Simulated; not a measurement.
# Barriers and T(E) in SiC/BP/Hf, part 3 of 5

Is SiC/BP/Hf a contact for electrons or for holes? The semiconductor is SiC zinc blende(111), undoped, with its far face capped by hydrogen, and the metal is Hf hcp(0001), with BP zinc blende(111) between them (whole bilayers). After relaxation the nearest pair at the metal is Hf–B at 2.57 Å, at a slant. The common net has a side of 3.097 Å, which strains the semiconductor by +0.0 %, the layer between by -3.7 % and the metal by -3.2 %, against typed lattice constants near PBE's. The first steps treat the bulk crystals alone.

PBE DFT, plane waves, PAW files (the session's first sound run).

So far. Step 4 (Relaxing the interfaces): The largest force component on a free atom ends at 0.0099 eV/Å. At one or more of this run's solves the program warned of density in the dipole ramp over its bound, where dipole, forces and levels can be off.

**5. The contact's transmission, atomic planes in the barrier 4, gap between the electrodes 7.49 Å**

This step: PBE DFT, plane waves, PAW files; ballistic transmission by layer matching between semi-infinite leads.

System of this step: SiC/BP/Hf. The cell holds 31 atoms: 7 C, 7 Si, 2 P, 2 B, 12 Hf and 1 H. Cell: a = 3.097 Å, b = 3.097 Å, c = 66.912 Å, α = 90.0°, β = 90.0°, γ = 120.0°. Regions: left electrode, 14 atoms (7 C and 7 Si); barrier, 4 atoms (2 P and 2 B); right electrode, 12 atoms (12 Hf). Vacuum lies along c.

The semiconductor is one lead and the metal the other. The lead's open channels mark its band edges against the Fermi level.

The input, input.yaml:

```yaml
crystal:
  lattice:
    - [3.097, 0.0, 0.0]
    - [-1.5485, 2.6820806755, 0.0]
    - [0.0, 0.0, 66.9123870432]
  atoms:
    - { symbol: C, position: [0.66666667, 0.33333333, 0.1210538191] }
    - { symbol: Si, position: [0.0, 0.0, 0.13050064] }
    - { symbol: C, position: [0.0, 0.0, 0.1588446161] }
    - { symbol: Si, position: [0.33333333, 0.66666667, 0.168291437] }
    - { symbol: C, position: [0.33333333, 0.66666667, 0.196635413] }
    - { symbol: Si, position: [0.66666667, 0.33333333, 0.2060822339] }
    - { symbol: C, position: [0.66666667, 0.33333333, 0.2344262099] }
    - { symbol: Si, position: [0.0, 0.0, 0.2438730308] }
    - { symbol: C, position: [0.0, 0.0, 0.2722170069] }
    - { symbol: Si, position: [0.33333333, 0.66666667, 0.2816638277] }
    - { symbol: C, position: [0.33333333, 0.66666667, 0.3100078038] }
    - { symbol: Si, position: [0.66666667, 0.33333333, 0.3194546247] }
    - { symbol: C, position: [0.66666667, 0.33333333, 0.3481169343] }
    - { symbol: Si, position: [0.0, 0.0, 0.356949841] }
    - { symbol: P, position: [0.0, 0.0, 0.3913592905] }
    - { symbol: B, position: [0.33333333, 0.66666667, 0.4015555799] }
    - { symbol: P, position: [0.33333333, 0.66666667, 0.4310585244] }
    - { symbol: B, position: [0.66666667, 0.33333333, 0.4411902853] }
    - { symbol: Hf, position: [0.0, 0.0, 0.4688417179] }
    - { symbol: Hf, position: [0.33333333, 0.66666667, 0.5064513615] }
    - { symbol: Hf, position: [0.0, 0.0, 0.5457497108] }
    - { symbol: Hf, position: [0.33333333, 0.66666667, 0.5845981416] }
    - { symbol: Hf, position: [0.0, 0.0, 0.6234465725] }
    - { symbol: Hf, position: [0.33333333, 0.66666667, 0.6622950033] }
    - { symbol: Hf, position: [0.0, 0.0, 0.7011434342] }
    - { symbol: Hf, position: [0.33333333, 0.66666667, 0.739991865] }
    - { symbol: Hf, position: [0.0, 0.0, 0.7788402959] }
    - { symbol: Hf, position: [0.33333333, 0.66666667, 0.8176887267] }
    - { symbol: Hf, position: [0.0, 0.0, 0.8565371575] }
    - { symbol: Hf, position: [0.33333333, 0.66666667, 0.8953855884] }
    - { symbol: H, position: [0.66666667, 0.33333333, 0.1046144116] }
kpoints:
  mp_grid: { grid: [12, 12, 1] }
scf:
  occupations: { method: fermi_dirac, width: 0.1 }
  max_iter: 150
hamiltonian:
  xc: pbe
efield:
  axis: 3
  dipole_correction: true
output:
  transmission:
    kmesh: [18, 18]
    e_range: [-2.5, 2.5]
    de: 0.05
    leads: [[5, 7], [24, 26]]
  dos: { projected: true, e_range: [-6, 5], de: 0.05 }
  write_potential: true
  write_density: true
  volumetric_format: npy
  elf: true
```

Launch:

```
$ dft run input.yaml --threads 4 --pin off --max-ram 16384MiB --backend cpu --events-out ev --progress --plain --runs-dir out
```

Numbers of over 12 decimals in the logs are rounded to 6 here.

Log:

```text
[...]
Crystal: 31 atoms, lattice volume = 555.801 Å³
Basis set: ecut = 420 eV, 10831 PW (Γ)
Bands: 231, of which v1, the nominal top of the filled ones, is band 193 counted from 1 (192 counted from 0)
Symmetry: 6 space group operations
[...]
k-points: 19 of 144 (time reversal used)
[...]
SCF iter   1: F=—  HF=-196705.986529 eV  |F-HF|=—  |Δ(HF+E_count)|=         —  Δρ=8.08e-3  dr2=6.23e1  ethr=1.77e-3  p=-0.094 e·Å  D=-3.08e-2 V/Å  ΔV_dip=2.06 eV  dr2_dipole=6.28e0  V_vac-E_F(+/−)=4.69/2.71 eV  ⟨swp⟩=7.6  Hψ=19135  notcnv=0  defer=53
[...]
SCF iter  16: F=-196705.620545 eV  HF=-196705.620545 eV  |F-HF|=4.15e-8  |Δ(HF+E_count)|=   2.17e-8  Δρ=1.46e-6  dr2=6.29e-8  ethr=2.60e-11  p=-0.073 e·Å  D=-2.38e-2 V/Å  ΔV_dip=1.59 eV  dr2_dipole=2.96e-10  V_vac-E_F(+/−)=4.32/2.82 eV  ⟨swp⟩=15.2  Hψ=15427  notcnv=0
[...]
SCF 1 converged in 16 iterations: F = -196705.620545 eV  dr2 = 6.29e-8
[...]
transmission: 211 of 2072 steps passed
transmission: 415 of 2072 steps passed
[...]
transmission: 2072 of 2072 steps passed
WARN: The output density's exchange-correlation potential varies sharply where the density is thin. Do not read a vacuum level from v_tot or v_xc, or from such a field of the output density. On a cell that repeats whose density bears no net charge and no dipole along the vacuum's axis use v_es (v_loc + v_h of the components); under efield.dipole_correction with no amplitude use v_es + v_field, which holds any externa [...]
SCF converged after 16 iterations
Free energy (F): -196705.620545 eV
[...]
Internal energy: -196705.208264 eV  (E = F + TS)
E sigma→0 (E₀):  -196705.414404 eV
Entropy (-TS):   -0.412280 eV (-13.299 meV/atom)
Fermi energy:    12.751033 eV
Dipole field:    D = -0.023749 V/Å  (p = -0.072947 e·Å, saw-weighted, corrected)
Work function:   Φ+ = 4.3164 eV (in doubt: plateau slope 5.6e-1 eV/Å)   Φ− = 2.8169 eV
[...]
--- Band table (eV; the first three rows and the last of 19) ---
  k-point 0: bands = [... 189 lower, 13.2229, 13.4372, 13.5894, 13.6673, 14.0027, 14.0027, 14.0065, 14.0065, ... 34 higher]
  k-point 1: bands = [... 189 lower, 13.2331, 13.3889, 13.4230, 13.4956, 13.7379, 13.7616, 13.8391, 13.8828, ... 34 higher]
  k-point 2: bands = [... 189 lower, 12.8887, 12.9334, 12.9955, 13.1121, 13.2198, 13.3120, 13.4191, 13.6224, ... 34 higher]
  k-point 18: bands = [... 189 lower, 11.5086, 11.8092, 11.8281, 12.6663, 12.6682, 12.7130, 12.7221, 12.7961, ... 34 higher]
--- Transmission ---
  basis      : 73 plane waves across, 56 finite elements along
  points     : 37, standing for a mesh of 18 x 18
  energies   : 101 from -2.500000 to 2.500000 eV about the Fermi level, 0.050000 eV apart; the leads are filled to 0.000000 eV, and channels, transmission and decay are at 0.000000 eV
  crystal 0  : C1Si1, at the sites [5, 7], period 2.5287 Å, over 15.17 Å; its Hamiltonian steps by up to 121.8 meV: too much for a lead, lay more layers or, if its atoms are ordered, name the step of that order
    offset         : up to 0.0000 Å between an atom of the period and one for which it stands
    channels       : 9.259259e-3 a spin
    conductance    : none, the energies end too early or step too widely for 300 K: set another output.transmission.e_range or a lower de, or, where they end at an eighth of basis.ecutwfc, a higher one
    slowest decay  : 0.0554 /Å at (0.4444, 0.0000)
  crystal 1  : Hf2, at the sites [24, 26], period 5.1989 Å, over 25.99 Å; its Hamiltonian steps by up to 33.2 meV: too much for a lead, lay more layers or, if its atoms are ordered, name the step of that order
[...]
channels       : 6.296296e-1 a spin
[...]
slowest decay  : 0.0570 /Å at (0.2222, 0.0000)
  junction   : crystal 0 to crystal 1, 16.95 to 44.92 Å
    transmission   : 0.000000e0 a spin
[...]
```

Run time: 5.7 min. Hardware: 4 threads of Arm Neoverse V1, shared host; peak memory 4.3 GiB; 22 min of CPU time.

In the SCF lines HF is the Harris–Foulkes energy and dr2 the Hartree energy of the density residual, in eV; the loop may stop once dr2 is under the threshold and the program's other checks hold. Hψ counts applications of the Hamiltonian.

This step gave:

```
free energy                                         : -196705.6205 eV
Fermi energy                                        : 12.75 eV
level to which the leads are filled                 : 0 eV from the Fermi level
transmission at the Fermi level (a spin, zone mean) : 0
channels of the lower lead                          : 0.009259
channels of the upper lead                          : 0.6296
potential step in the lower lead                    : 121.8 meV
potential step in the upper lead                    : 33.2 meV
```

One spin. The transmission, zone mean by energy, zero at the Fermi level:

```tsv
energy (eV)	transmission, zone mean
-2.400	0.123
-2.200	0.0258
-2.000	0.00852
-1.800	0
-1.600	0
-1.400	0
-1.200	0
-1.000	0
-0.800	0
-0.600	0
-0.400	0
-0.200	0
0.000	0
0.200	0
0.400	0
0.600	9.8e-4
0.800	0.0207
1.000	0.0438
1.200	0.0522
1.400	0.0585
1.600	0.126
1.800	0.237
2.000	0.281
2.200	0.287
2.400	0.315
```

One spin. The open channels, zone mean by energy, zero at the Fermi level:

```tsv
energy (eV)	lower lead	upper lead
-2.400	0.972	0.593
-2.200	0.676	0.639
-2.000	0.472	0.552
-1.800	0.306	0.552
-1.600	0.157	0.528
-1.400	0	0.719
-1.200	0	1.12
-1.000	0	1.25
-0.800	0	1.19
-0.600	0	1.01
-0.400	0	0.426
-0.200	0	0.451
0.000	0.00926	0.630
0.200	0.0648	1.06
0.400	0.120	1.26
0.600	0.139	1.26
0.800	0.176	1.12
1.000	0.269	1.06
1.200	0.306	0.75
1.400	0.343	0.765
1.600	0.472	0.886
1.800	0.528	0.923
2.000	0.602	0.948
2.200	0.639	1.16
2.400	0.806	1.16
```

Projected DOS an atom over height of the atomic layer and energy from the Fermi level. Layers: H C Si C Si C Si C Si C Si C Si C Si P B P B Hf Hf Hf Hf Hf Hf Hf Hf Hf Hf Hf Hf; projections on atoms miss part of the total, and the computed bands can run out at the top of the range; a column is the mean of 2 neighbouring layers, the last of those left over.

Values in states/eV, 22 rows by 16 columns, each cell a mean:
```
0.09 0.16 0.10 0.08 0.09 0.10 0.12 0.21 0.17 0.23 0.33 0.32 0.28 0.28 0.34 0.21
0.13 0.17 0.13 0.15 0.15 0.13 0.15 0.19 0.16 0.28 0.45 0.43 0.46 0.45 0.38 0.46
0.20 0.31 0.32 0.27 0.24 0.23 0.32 0.43 0.34 0.48 0.55 0.53 0.52 0.54 0.60 1.16
0.16 0.23 0.28 0.33 0.35 0.35 0.35 0.48 0.38 0.58 0.67 0.66 0.67 0.67 0.71 1.18
0.15 0.18 0.18 0.17 0.18 0.22 0.30 0.45 0.42 0.73 0.73 0.65 0.65 0.64 0.68 1.04
0.09 0.12 0.16 0.16 0.15 0.15 0.21 0.32 0.27 0.59 0.88 0.85 0.83 0.85 0.99 1.18
0.02 0.07 0.10 0.09 0.11 0.13 0.19 0.26 0.26 0.63 1.10 1.01 1.02 1.01 1.04 0.78
0.01 0.04 0.07 0.07 0.07 0.10 0.12 0.27 0.20 0.53 1.03 1.15 1.15 1.15 1.06 0.96
0.01 0.03 0.05 0.06 0.05 0.05 0.07 0.12 0.18 0.75 1.47 1.49 1.51 1.46 1.48 1.73
0.00 0.00 0.01 0.01 0.02 0.04 0.07 0.11 0.09 0.45 1.14 1.34 1.32 1.38 1.13 1.84
0.00 0.00 0.00 0.01 0.02 0.03 0.06 0.07 0.05 0.32 0.62 0.59 0.60 0.61 0.77 1.79
0.00 0.00 0.00 0.00 0.00 0.00 0.01 0.03 0.09 0.93 1.50 1.42 1.44 1.39 1.35 1.15
0.04 0.02 0.01 0.00 0.00 0.00 0.01 0.02 0.07 0.49 1.09 1.14 1.11 1.14 1.20 1.34
0.19 0.15 0.16 0.15 0.11 0.05 0.02 0.05 0.09 0.32 0.75 0.74 0.74 0.73 0.63 0.58
0.25 0.32 0.37 0.37 0.31 0.21 0.09 0.14 0.22 0.46 0.93 0.89 0.89 0.91 0.89 0.67
0.36 0.55 0.58 0.54 0.48 0.40 0.20 0.19 0.29 0.56 0.78 0.76 0.75 0.74 0.81 0.77
0.33 0.57 0.51 0.46 0.56 0.54 0.39 0.30 0.33 0.65 0.64 0.71 0.69 0.70 0.72 0.50
0.31 0.66 0.49 0.57 0.52 0.57 0.55 0.40 0.38 0.50 0.52 0.60 0.60 0.60 0.54 0.35
0.33 0.58 0.51 0.56 0.55 0.53 0.45 0.49 0.38 0.34 0.25 0.22 0.23 0.23 0.22 0.25
0.31 0.46 0.54 0.47 0.54 0.53 0.59 0.49 0.43 0.32 0.23 0.26 0.26 0.25 0.24 0.20
0.34 0.34 0.38 0.37 0.36 0.43 0.50 0.42 0.46 0.26 0.12 0.13 0.12 0.12 0.12 0.13
0.38 0.31 0.35 0.36 0.36 0.40 0.46 0.38 0.44 0.25 0.14 0.13 0.13 0.13 0.14 0.11
```
Columns: height of the atomic layer (Å) from 7.55 to 59.9 (not evenly spaced); rows upwards: energy from the Fermi level (eV) from -6 to 5.

Valence density in the ca plane at fractional y = 0.667, with atoms of Si and C and B and P and Hf within 0.2 Å of it. It is the smooth field of the valence electrons, not physical close to the nuclei.

Ten steps, logarithmic in the rise over the least value, from '0' (0 e/Å³) to '9' (25 e/Å³), each cell a mean:
```
21100011111112221101122110001111112332100111
21100011111112321101122110001111112332100111
21100122210011211000122211012221111221101122
21112233210000100000122222222222100111112577
10123444310000000000012222221122100111113799
10123444310000000000012222321122100111114799
11112333210000000000122222222222100111112577
22111122210011111000122211112221111221101233
```
Columns run along c (16.0 Å, from fractional 0.28 to 0.52 of the cell), rows up along a (3.1 Å). Atoms in or near the plane, at fractional coordinates: Si at (0.28, 0.33), C at (0.31, 0.33), B at (0.40, 0.33), P at (0.43, 0.33), Hf at (0.51, 0.33).

Electrostatic potential energy in the ca plane at fractional y = 0.667, with atoms of Si and C and B and P and Hf within 0.2 Å of it. With pseudopotentials it is smooth inside the atoms' cores, unlike the true potential.

Ten even steps from '0' (-33 eV) to '9' (16 eV), each cell a mean:
```
99999999999999999999998777899889999987778988
99999999999999999999998777899889999987678987
99999999999999999999998888999877899988889998
99999999999999999999999999998631478656899999
99999999999999999999999999997300066101799999
99999999999999999999999999997200056100799999
99999999999999999999999999998521378635899999
99999999999999999999999888999877789988889998
```
Columns run along c (16.0 Å, from fractional 0.00 to 0.24 of the cell; values clipped at the 3rd and 97th percentile), rows up along a (3.1 Å). Atoms in or near the plane, at fractional coordinates: Si at (0.17, 0.33), C at (0.20, 0.33).

ELF in the ca plane at fractional y = 0.667, with atoms of Si and C and B and P and Hf within 0.2 Å of it. It is the smooth field of the valence electrons, not physical close to the nuclei.

Ten even steps from '0' (0.02) to '9' (0.92), each cell a mean:
```
34567631124543357998534556763102566542233113
34567630024443357998534556763002465542233114
23578742357874235787422468875335787642122123
01466436777885101233210247865777578632123442
01232238962575100000000034203996004422367752
01221238961474100000000034203996003422467762
01465336877885101222100147755787467632233442
23578743468874224676422358875345788641122122
```
Columns run along c (16.0 Å, from fractional 0.25 to 0.49 of the cell), rows up along a (3.1 Å). Atoms in or near the plane, at fractional coordinates: Si at (0.28, 0.33), C at (0.31, 0.33), B at (0.40, 0.33), P at (0.43, 0.33).

The semiconductor's channels close between -1.50 and -0.05 eV. In the worse lead the potential repeats within 122 meV, which the program flags as too much for a lead, so a field runs through the lead, as a polar stacking gives, or the lead is short. At one or more of this run's solves the program warned of density in the dipole ramp over its bound, where dipole, forces and levels can be off.

(Continued in part 4 of 5.)

[Logs are printed without paths, hosts, clocks, repeated set-up lines and the standing remarks that a program may print on its own settings, such as how far it seeks lower states.]

[Hosts, paths, dates, database ids (printed as entryN), source tags and the programs' standing remarks are cut or masked in the printed files.]
